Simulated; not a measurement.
# Scatterers in a linear W chain

Aim: how strongly do single defects scatter electrons in this chain?

Method: DFT LDA, plane waves, PAW; relaxation of a chain's period, in the first sound run; inputs show where later runs differ.

Most raw output is cut from this account.

### 1. The starting structure

The cell holds 1 atom: 1 W. Its edges and angles: a = 7.500 Å, b = 7.500 Å, c = 3.013 Å, α = 90.0°, β = 90.0°, γ = 90.0°. Vacuum lies along a and b. The structure's axis is c.

### 2. Relaxation of atoms and period

Band widths follow the bond lengths, so the chain is relaxed first. The atoms and the third cell vector are free; the box across stays fixed as vacuum. Moments are seeded so that a magnetic state can form if it lies lower. A Fermi-Dirac smearing is set since the result may be a metal. The pressure printed is a third of the stress's trace over the whole box, vacuum included; only the stress along the axis is relaxed.

input.yaml reads:

```yaml
crystal:
  lattice:
    - [7.5, 0.0, 0.0]
    - [0.0, 7.5, 0.0]
    - [0.0, 0.0, 3.0132]
  atoms:
    - { symbol: W, position: [0.5, 0.5, 0.0], spin: 2.0 }
magnetization:
  spin_polarized: true
kpoints:
  mp_grid: { grid: [1, 1, 27] }
scf:
  occupations: { method: fermi_dirac, width: 0.05 }
hamiltonian:
  xc: lda
relax:
  cell: { fix: [a, b, alpha, beta, gamma] }
  max_steps: 60
```

Started as:

```bash
$ dft run input.yaml --threads 4 --pin off --max-ram 8192MiB --backend cpu --events-out ev --progress --plain --runs-dir out
```

Elapsed: 30 s, on 4 threads of AMD EPYC 7571, shared host; peak memory 0.47 GiB.

Relaxation path:

| step | energy less that of the first step (eV) | largest force component (eV/Å) | pressure (GPa) | volume (Å³) |
| --- | --- | --- | --- | --- |
| 1 | 0.0000 | 0.0000 | -1.69 | 169.49 |
| 2 | -0.3050 | 0.0000 | -2.30 | 161.23 |
| 3 | -0.7332 | 0.0000 | -3.18 | 152.97 |
| 4 | -1.1917 | 0.0000 | -2.98 | 144.70 |
| 5 | -1.6916 | 0.0000 | -2.85 | 136.44 |
| 6 | -1.9580 | 0.0000 | -0.80 | 128.18 |
| 7 | -1.9710 | 0.0000 | -0.02 | 125.61 |
| 8 | -1.9715 | 0.0000 | -0.18 | 126.08 |
| 9 | -1.9715 | 0.0000 | -0.16 | 126.01 |
| 10* | -1.9711 | 0.0000 | -0.16 | 126.01 |

Relaxation steps marked * repeat the geometry before them on a plane-wave basis chosen anew for their cell, so energy and pressure can jump there.

| cell as run | before | after | change |
| --- | --- | --- | --- |
| c (Å) | 3.013 | 2.240 | -25.7 % |

Final coordinates:

```xyz
1
Lattice="7.5000 0.0000 0.0000 0.0000 7.5000 0.0000 0.0000 0.0000 2.2402" Properties=species:S:1:pos:R:3
W     3.7500    3.7500    0.0000
```

This step gave:

| Quantity | Value |
| --- | --- |
| energy at zero smearing | -10123.6186 eV |
| cell length along the wire | 2.240 Å |

The cell's length comes to 2.240 Å with no moment. That is -26 % against the start, more than a small adjustment.

The cell shrank by 25.7 % in its periodic edges.

### 3. Bands of the perfect wire

This step: DFT LDA, plane waves, PAW; channels and complex bands of a perfect chain.

At the relaxed period the Bloch states of the perfect chain are found at each energy: those that move forward count the open channels, and those that decay describe how a disturbance dies away inside the wire itself. An energy step of 0.035 eV is under the 0.039 eV that the program asks for its thermal average at 300 K.

input.yaml reads:

```yaml
crystal:
  lattice:
    - [7.5, 0.0, 0.0]
    - [0.0, 7.5, 0.0]
    - [0.0, 0.0, 2.2401804454]
  atoms:
    - { symbol: W, position: [0.5, 0.5, 0.0] }
kpoints:
  mp_grid: { grid: [1, 1, 36] }
scf:
  occupations: { method: fermi_dirac, width: 0.05 }
hamiltonian:
  xc: lda
output:
  transmission:
    e_range: [-2, 2]
    de: 0.035
    kmesh: [1, 1]
    reduced_basis: true
    leads: [[0, 0]]
```

It took 27 s on 4 threads; peak memory 0.52 GiB.

This step gave:

```yaml
energy_at_zero_smearing: -10123.6258 eV
channels_at_the_energy_nearest_the_fermi_level_one_spin: 6
conductance_of_the_lead_as_this_run_defines_it: 6.000 G₀
band_gap: 0 eV
```

Table of open channels of the lead, one spin by energy, zero at the Fermi level:

energy (eV), open channels of the lead, one spin and a bar from the least value:
```
    -2.00       4.00 
    -1.90       4.00 
    -1.79       4.00 
    -1.69       4.00 
    -1.58       4.00 
    -1.48       4.00 
    -1.37       4.00 
    -1.23       4.00 
    -1.12       4.00 
    -1.02       4.00 
    -0.92       4.00 
    -0.81       4.00 
    -0.70       6.00 ##############################
    -0.60       6.00 ##############################
    -0.49       6.00 ##############################
    -0.39       6.00 ##############################
    -0.28       6.00 ##############################
    -0.18       6.00 ##############################
    -0.07       6.00 ##############################
    -0.01       6.00 ##############################
     0.07       6.00 ##############################
     0.17       6.00 ##############################
     0.28       6.00 ##############################
     0.38       6.00 ##############################
     0.48       6.00 ##############################
     0.59       6.00 ##############################
     0.69       6.00 ##############################
     0.80       6.00 ##############################
     0.91       6.00 ##############################
     1.01       6.00 ##############################
     1.11       6.00 ##############################
     1.22       6.00 ##############################
     1.36       6.00 ##############################
     1.47       6.00 ##############################
     1.57       6.00 ##############################
     1.68       6.00 ##############################
     1.78       6.00 ##############################
     1.89       6.00 ##############################
     1.99       4.00
```

The slowest values at each energy, most degenerate partners merged, listed up to 1.5 1/Å. The Im kz of the slowest decaying states by energy, zero at the Fermi level:

| energy (eV) | decay 1 (Å⁻¹) | decay 2 (Å⁻¹) | decay 3 (Å⁻¹) | decay 4 (Å⁻¹) |
| --- | --- | --- | --- | --- |
| -2.000 | 0.662 | 0.671 | 1.20 | 1.30 |
| -1.790 | 0.605 | 0.614 | 1.18 | 1.28 |
| -1.615 | 0.551 | 0.562 | 1.16 | 1.26 |
| -1.405 | 0.478 | 0.490 | 1.13 | 1.24 |
| -1.195 | 0.390 | 0.403 | 1.10 | 1.22 |
| -0.985 | 0.271 | 0.290 | 1.08 | 1.19 |
| -0.810 | 0.0817 | 0.129 | 1.05 | 1.17 |
| -0.600 | 1.03 | 1.15 | 1.31 | 1.47 |
| -0.390 | 0.998 | 1.13 | 1.29 | 1.45 |
| -0.215 | 0.973 | 1.11 | 1.27 | 1.44 |
| -0.005 | 0.942 | 1.08 | 1.25 | 1.42 |
| 0.205 | 0.910 | 1.05 | 1.22 | 1.40 |
| 0.415 | 0.877 | 1.03 | 1.20 | 1.38 |
| 0.590 | 0.847 | 1.00 | 1.18 | 1.36 |
| 0.800 | 0.810 | 0.976 | 1.16 | 1.34 |
| 1.010 | 0.771 | 0.947 | 1.13 | 1.32 |
| 1.185 | 0.736 | 0.922 | 1.11 | 1.30 |
| 1.395 | 0.690 | 0.892 | 1.08 | 1.28 |
| 1.605 | 0.639 | 0.860 | 1.06 | 1.26 |
| 1.815 | 0.578 | 0.827 | 1.03 | 1.24 |

By hand: the program gives 8.2646 × 10^14 S/m² over the cell's cross-section of 56.25 Å² = 5.625 × 10^-19 m², so one cell conducts 4.649 × 10^-4 S. Divided by G0 = 2e²/h = 7.748 × 10^-5 S this is 6.00 G0, a resistance of 2.15 kΩ.

At the computed energy nearest the Fermi level there are 6 channels a spin, and the thermal average gives 6.00 G₀.

### 4. Relaxing the junction, 14 atoms

This step: DFT LDA, plane waves, PAW; relaxation of a junction in a chain, ends held.

System of this step: linear W chain, CN set into the chain. The cell holds 14 atoms: 12 W, 1 C and 1 N. Its edges and angles: a = 7.500 Å, b = 7.500 Å, c = 29.543 Å, α = 90.0°, β = 90.0°, γ = 90.0°. Regions: held atoms, 7 atoms (7 W); free atoms, 7 atoms (5 W, 1 C and 1 N). Vacuum lies along a and b. The structure's axis is c.

7 atoms at the defect are free to relax, while 7 stay where the perfect chain has them, so that the ends still repeat as a lead.

input.yaml reads:

```yaml
crystal:
  lattice:
    - [7.5, 0.0, 0.0]
    - [0.0, 7.5, 0.0]
    - [0.0, 0.0, 29.5434653445]
  atoms:
    - { symbol: W, position: [0.5, 0.5, 0.0] }
    - { symbol: W, position: [0.5, 0.5, 0.075826597] }
    - { symbol: W, position: [0.5, 0.5, 0.151653194] }
    - { symbol: W, position: [0.5, 0.5, 0.227479791] }
    - { symbol: W, position: [0.5, 0.5, 0.303306389] }
    - { symbol: W, position: [0.5, 0.5, 0.379132986] }
    - { symbol: W, position: [0.5, 0.5, 0.454959583] }
    - { symbol: W, position: [0.5, 0.5, 0.620867014] }
    - { symbol: W, position: [0.5, 0.5, 0.696693611] }
    - { symbol: W, position: [0.5, 0.5, 0.772520209] }
    - { symbol: W, position: [0.5, 0.5, 0.848346806] }
    - { symbol: W, position: [0.5, 0.5, 0.924173403] }
    - { symbol: C, position: [0.5, 0.5, 0.531490889] }
    - { symbol: "N", position: [0.5, 0.5, 0.572109009], spin: 0.3 }
magnetization:
  spin_polarized: true
kpoints:
  mp_grid: { grid: [1, 1, 3] }
scf:
  occupations: { method: fermi_dirac, width: 0.05 }
hamiltonian:
  xc: lda
relax:
  constraints: [{ sites: [0, 1, 2, 3, 9, 10, 11] }]
  f_tol: 0.03
  max_steps: 40
```

Elapsed: 22 min, on 4 threads; peak memory 2.9 GiB; 64 min of CPU time.

The steps of the relaxation:

| step | energy less that of the first step (eV) | largest force component (eV/Å) |
| --- | --- | --- |
| 1 | 0.0000 | 34.8170 |
| 2 | -5.4608 | 10.2173 |
| 3 | -6.4137 | 3.2089 |
| 4 | -5.9211 | 13.3302 |
| 5 | -6.8125 | 1.7031 |
| 6 | -6.9586 | 0.3734 |
| 7 | -6.9720 | 0.2958 |
| 8 | -6.9511 | 1.1638 |
| 9 | -6.9753 | 0.1169 |
| 10 | -6.9758 | 0.0201 |
| 11 | -6.9758 | 0.0201 |

Relaxation steps 4, 8 were tried and not accepted.

Forces are held to the 8 operations that the run works with; a distortion that breaks them can't arise in this run.

The atoms that moved most (Å):

| atom | dx | dy | dz | length |
| --- | --- | --- | --- | --- |
| N14 | 0.000 | 0.000 | -0.448 | 0.448 |
| C13 | 0.000 | 0.000 | -0.423 | 0.423 |
| W7 | 0.000 | 0.000 | -0.173 | 0.173 |
| W5 | 0.000 | 0.000 | -0.160 | 0.160 |
| W9 | 0.000 | 0.000 | -0.139 | 0.139 |
| W8 | 0.000 | 0.000 | 0.073 | 0.073 |
| W6 | 0.000 | 0.000 | 0.068 | 0.068 |

This step gave:

| Item | Value |
| --- | --- |
| energy at zero smearing | -122099.4139 eV |
| total moment | -2.235 μB |
| absolute moment | 5.084 μB |

Site moment by atom:

| atom | site moment (μB) |
| --- | --- |
| W1 | -0.257 |
| W2 | 0.249 |
| W3 | -0.401 |
| W4 | 0.126 |
| W5 | -0.154 |
| W6 | 0.002 |
| W7 | -0.013 |
| W8 | -0.171 |
| W9 | 0.111 |
| W10 | -0.554 |
| W11 | 0.184 |
| W12 | -0.121 |
| C13 | -0.002 |
| N14 | 0.000 |

The largest force component on a free atom ends at 0.020 eV/Å, under the limit of 0.03. C ends nearest to N at 1.17 Å and W at 2.01 Å.

### 5. Transmission

This step: DFT LDA, plane waves, PAW; transmission of a junction in a chain.

The cell is now read as a scatterer between two semi-infinite leads, named by two sites one period apart. The scattering states in its self-consistent potential are matched to the leads' states at each energy. One point across is taken, as for a wire in vacuum.

input.yaml reads:

```yaml
crystal:
  lattice:
    - [7.5, 0.0, 0.0]
    - [0.0, 7.5, 0.0]
    - [0.0, 0.0, 29.5434653445]
  atoms:
    - { symbol: W, position: [0.5, 0.5, 0.0] }
    - { symbol: W, position: [0.5, 0.5, 0.075826597] }
    - { symbol: W, position: [0.5, 0.5, 0.151653194] }
    - { symbol: W, position: [0.5, 0.5, 0.227479791] }
    - { symbol: W, position: [0.5, 0.5, 0.2978972103], spin: -0.15 }
    - { symbol: W, position: [0.5, 0.5, 0.3814268602] }
    - { symbol: W, position: [0.5, 0.5, 0.4491169949] }
    - { symbol: W, position: [0.5, 0.5, 0.6233494903], spin: -0.17 }
    - { symbol: W, position: [0.5, 0.5, 0.6919838769], spin: 0.11 }
    - { symbol: W, position: [0.5, 0.5, 0.772520209] }
    - { symbol: W, position: [0.5, 0.5, 0.848346806] }
    - { symbol: W, position: [0.5, 0.5, 0.924173403] }
    - { symbol: C, position: [0.5, 0.5, 0.5171742712] }
    - { symbol: "N", position: [0.5, 0.5, 0.5569461794] }
magnetization:
  spin_polarized: true
kpoints:
  mp_grid: { grid: [1, 1, 5] }
scf:
  occupations: { method: fermi_dirac, width: 0.05 }
hamiltonian:
  xc: lda
output:
  transmission:
    e_range: [-2, 2]
    de: 0.035
    kmesh: [1, 1]
    reduced_basis: true
    leads: [[11, 0]]
  dos: { projected: true, e_range: [-4, 3] }
  write_potential: true
  write_density: true
  volumetric_format: npy
  elf: true
```

Elapsed: 13 min, on 4 threads; peak memory 3.7 GiB.

Numbers from this step:

```yaml
energy_at_zero_smearing: -122099.4078 eV
total_moment: 2.285 μB
absolute_moment: 5.126 μB
transmission_at_the_energy_nearest_the_fermi_level_spin_up: 0.2806
transmission_at_the_energy_nearest_the_fermi_level_spin_down: 0.3556
channels_at_the_energy_nearest_the_fermi_level_spin_up: 6
channels_at_the_energy_nearest_the_fermi_level_spin_down: 6
step_of_the_lead_s_hamiltonian: 160.7 meV
conductance_of_the_junction: 0.3254 G₀
```

Transmission against energy, zero at the Fermi level:

| energy (eV) | spin up | spin down |
| --- | --- | --- |
| -2.000 | 0.217 | 0.170 |
| -1.790 | 0.169 | 0.110 |
| -1.615 | 0.143 | 0.0877 |
| -1.405 | 0.120 | 0.0752 |
| -1.195 | 0.107 | 0.0705 |
| -0.985 | 0.102 | 0.0722 |
| -0.810 | 0.104 | 0.0796 |
| -0.600 | 0.115 | 0.102 |
| -0.390 | 0.139 | 0.142 |
| -0.215 | 0.181 | 0.206 |
| -0.005 | 0.281 | 0.356 |
| 0.205 | 0.495 | 0.640 |
| 0.415 | 0.936 | 1.11 |
| 0.590 | 1.49 | 1.58 |
| 0.800 | 1.98 | 1.98 |
| 0.870 | 2.01 | 2.02 |
| 0.905 | 2.00 | 2.02 |
| 1.010 | 1.91 | 1.96 |
| 1.185 | 1.71 | 1.75 |
| 1.395 | 1.59 | 1.54 |
| 1.605 | 1.69 | 1.55 |
| 1.745 | 1.77 | 1.67 |
| 1.815 | 1.67 | 1.68 |

Open channels of the lead against energy, zero at the Fermi level:

| energy (eV) | spin up | spin down |
| --- | --- | --- |
| -2.000 | 4 | 4 |
| -1.895 | 4 | 4 |
| -1.790 | 4 | 4 |
| -1.685 | 4 | 4 |
| -1.615 | 4 | 4 |
| -1.510 | 4 | 4 |
| -1.405 | 4 | 4 |
| -1.300 | 4 | 4 |
| -1.195 | 4 | 4 |
| -1.090 | 4 | 4 |
| -0.985 | 4 | 4 |
| -0.915 | 4 | 4 |
| -0.810 | 6 | 4 |
| -0.705 | 6 | 6 |
| -0.600 | 6 | 6 |
| -0.495 | 6 | 6 |
| -0.390 | 6 | 6 |
| -0.285 | 6 | 6 |
| -0.215 | 6 | 6 |
| -0.110 | 6 | 6 |
| -0.005 | 6 | 6 |
| 0.100 | 6 | 6 |
| 0.205 | 6 | 6 |
| 0.310 | 6 | 6 |
| 0.415 | 6 | 6 |
| 0.485 | 6 | 6 |
| 0.590 | 6 | 6 |
| 0.695 | 6 | 6 |
| 0.800 | 6 | 6 |
| 0.905 | 6 | 6 |
| 1.010 | 6 | 6 |
| 1.115 | 6 | 6 |
| 1.185 | 6 | 6 |
| 1.290 | 6 | 6 |
| 1.395 | 6 | 6 |
| 1.500 | 6 | 6 |
| 1.605 | 6 | 6 |
| 1.710 | 6 | 6 |
| 1.815 | 6 | 6 |
| 1.885 | 4 | 6 |

Projected DOS an atom over height of the atomic layer and energy from the Fermi level. Layers: W W W W W W W C N W W W W W (hydrogen named only where alone); broadened by a Gaussian of 0.15 eV, since few k-points sample the long cell.

Ten even steps from '0' (0.00 states/eV) to '9' (3.79 states/eV), each cell a mean:
```
55353871155355
47254441143473
34333331132443
33423222121433
54424111031544
54626120031635
56637230052755
55454560087555
76665980078768
65857540033756
42614010021524
22212000010221
12011000010120
24132230033142
46443540056365
22343530024223
21231430024113
22221330024212
43112430025433
43245420014433
12354310000001
00000000000000
```
Columns: height of the atomic layer (Å) from 0 to 27.3 (not evenly spaced); rows upwards: energy from the Fermi level (eV) from -3.98 to 1.47.

Site moment by atom:

| atom | site moment (μB) |
| --- | --- |
| W1 | 0.256 |
| W2 | -0.247 |
| W3 | 0.404 |
| W4 | -0.127 |
| W5 | 0.158 |
| W6 | -0.001 |
| W7 | 0.014 |
| W8 | 0.172 |
| W9 | -0.111 |
| W10 | 0.558 |
| W11 | -0.185 |
| W12 | 0.125 |
| C13 | 0.003 |
| N14 | 0.000 |

Spin density in the ca plane at fractional y = 0.500, with atoms of W and C and N within 0.2 Å of it.

Ten even steps from '0' (-0.060 e/Å³) to '9' (0.083 e/Å³), each cell a mean:
```
44444444444444444444444444444444444444444444
44444444444444444444444444444444444444444444
44444444444444444444444444444444444444444444
44444444444444444444444444444444444444444444
44444444444444444444444444444444444444444444
33334444444444444444444444444444444444333444
32234455544444444444444444444444566544323345
20134578754443344444444444444444698653101345
20134588754444444444444444444445799653111346
22234576555554445444444444444444677654223456
21234577655544445444444444444444678654222456
10024589754443334444444444444445799753101346
21234566654444344444444444444444577643212345
33334455444444444444444444444444455444333344
43344444444444444444444444444444444444433444
44444444444444444444444444444444444444444444
44444444444444444444444444444444444444444444
44444444444444444444444444444444444444444444
44444444444444444444444444444444444444444444
44444444444444444444444444444444444444444444
```
Columns run along c (16.0 Å, from fractional 0.21 to 0.75 of the cell), rows up along a (7.5 Å). Atoms in or near the plane, at fractional coordinates: W at (0.23, 0.50), W at (0.30, 0.50), W at (0.38, 0.50), W at (0.45, 0.50), W at (0.62, 0.50), W at (0.69, 0.50), C at (0.52, 0.50), N at (0.56, 0.50).

ELF in the ca plane at fractional y = 0.500, with atoms of W and C and N within 0.2 Å of it. It is the smooth field of the valence electrons, not physical close to the nuclei.

Values, 11 rows by 16 columns, each cell a mean:
```
0.03 0.05 0.06 0.02 0.02 0.07 0.12 0.09 0.01 0.00 0.00 0.05 0.16 0.09 0.03 0.02
0.11 0.19 0.13 0.07 0.07 0.19 0.25 0.10 0.02 0.00 0.00 0.06 0.21 0.26 0.11 0.08
0.22 0.43 0.26 0.20 0.19 0.33 0.44 0.17 0.09 0.07 0.05 0.10 0.31 0.49 0.21 0.25
0.23 0.45 0.28 0.31 0.27 0.32 0.44 0.21 0.35 0.39 0.38 0.17 0.30 0.48 0.22 0.37
0.57 0.42 0.56 0.45 0.47 0.54 0.45 0.54 0.60 0.66 0.73 0.42 0.57 0.42 0.57 0.38
0.41 0.48 0.42 0.49 0.50 0.43 0.46 0.43 0.62 0.51 0.53 0.52 0.42 0.47 0.40 0.43
0.48 0.40 0.48 0.40 0.40 0.47 0.43 0.46 0.56 0.64 0.70 0.34 0.50 0.41 0.48 0.37
0.22 0.47 0.27 0.29 0.25 0.33 0.46 0.19 0.25 0.26 0.24 0.14 0.30 0.51 0.21 0.36
0.20 0.36 0.23 0.16 0.15 0.30 0.40 0.15 0.06 0.03 0.02 0.08 0.29 0.43 0.18 0.19
0.08 0.13 0.10 0.04 0.05 0.14 0.20 0.09 0.01 0.00 0.00 0.05 0.19 0.20 0.08 0.05
0.02 0.03 0.05 0.01 0.01 0.06 0.10 0.09 0.00 0.00 0.00 0.06 0.14 0.06 0.02 0.01
```
Columns run along c (16.0 Å, from fractional 0.21 to 0.75 of the cell), rows up along a (7.5 Å). Atoms in or near the plane, at fractional coordinates: W at (0.23, 0.50), W at (0.30, 0.50), W at (0.38, 0.50), W at (0.45, 0.50), W at (0.62, 0.50), W at (0.69, 0.50), C at (0.52, 0.50), N at (0.56, 0.50).

Valence density in the ca plane at fractional y = 0.500, with atoms of W and C and N within 0.2 Å of it. It is the smooth field of the valence electrons, not physical close to the nuclei.

Ten even steps from '0' (0.0 e/Å³) to '9' (5.1 e/Å³), each cell a mean:
```
00000000000000000000000000000000000000000000
00000000000000000000000000000000000000000000
00000000000000000000000000000000000000000000
00000000000000000000000000000000000000000000
00000000000000000000000000000000000000000000
00000000000000000000000000000000000000000000
00000000000000000000000000000000000000000000
01221000122111232000000110002321112210001221
25885111588423796211223442127973248852126873
37998213899736989413346775249895379983149896
26997212799625999312334663139994269972138995
12553101355212454101111221014542125531013542
00110000011000110000000000000110001100000110
00000000000000000000000000000000000000000000
00000000000000000000000000000000000000000000
00000000000000000000000000000000000000000000
00000000000000000000000000000000000000000000
00000000000000000000000000000000000000000000
00000000000000000000000000000000000000000000
00000000000000000000000000000000000000000000
```
Columns run along c (16.0 Å, from fractional 0.27 to 0.81 of the cell), rows up along a (7.5 Å). Atoms in or near the plane, at fractional coordinates: W at (0.30, 0.50), W at (0.38, 0.50), W at (0.45, 0.50), W at (0.62, 0.50), W at (0.69, 0.50), W at (0.77, 0.50), C at (0.52, 0.50), N at (0.56, 0.50).

By hand: the program gives 4.4822 × 10^13 S/m² over the cell's cross-section of 56.25 Å² = 5.625 × 10^-19 m², so one cell conducts 2.521 × 10^-5 S. Divided by G0 = 2e²/h = 7.748 × 10^-5 S this is 0.325 G0, a resistance of 39.7 kΩ.

The conductance is 0.325 G₀, with 6 spin-up and 6 spin-down channels open in the lead. The lead's Hamiltonian steps by 160.7 meV, which the program calls too much for a lead. The largest term of the program's error estimate is 64 %.

[end of part 1 of 2]

[Logs are printed without paths, hosts, clocks, repeated set-up lines and the standing remarks that a program may print on its own settings, such as how far it seeks lower states.]

[Hosts, paths, dates, database ids (printed as entryN), source tags and the programs' standing remarks are cut or masked in the printed files.]
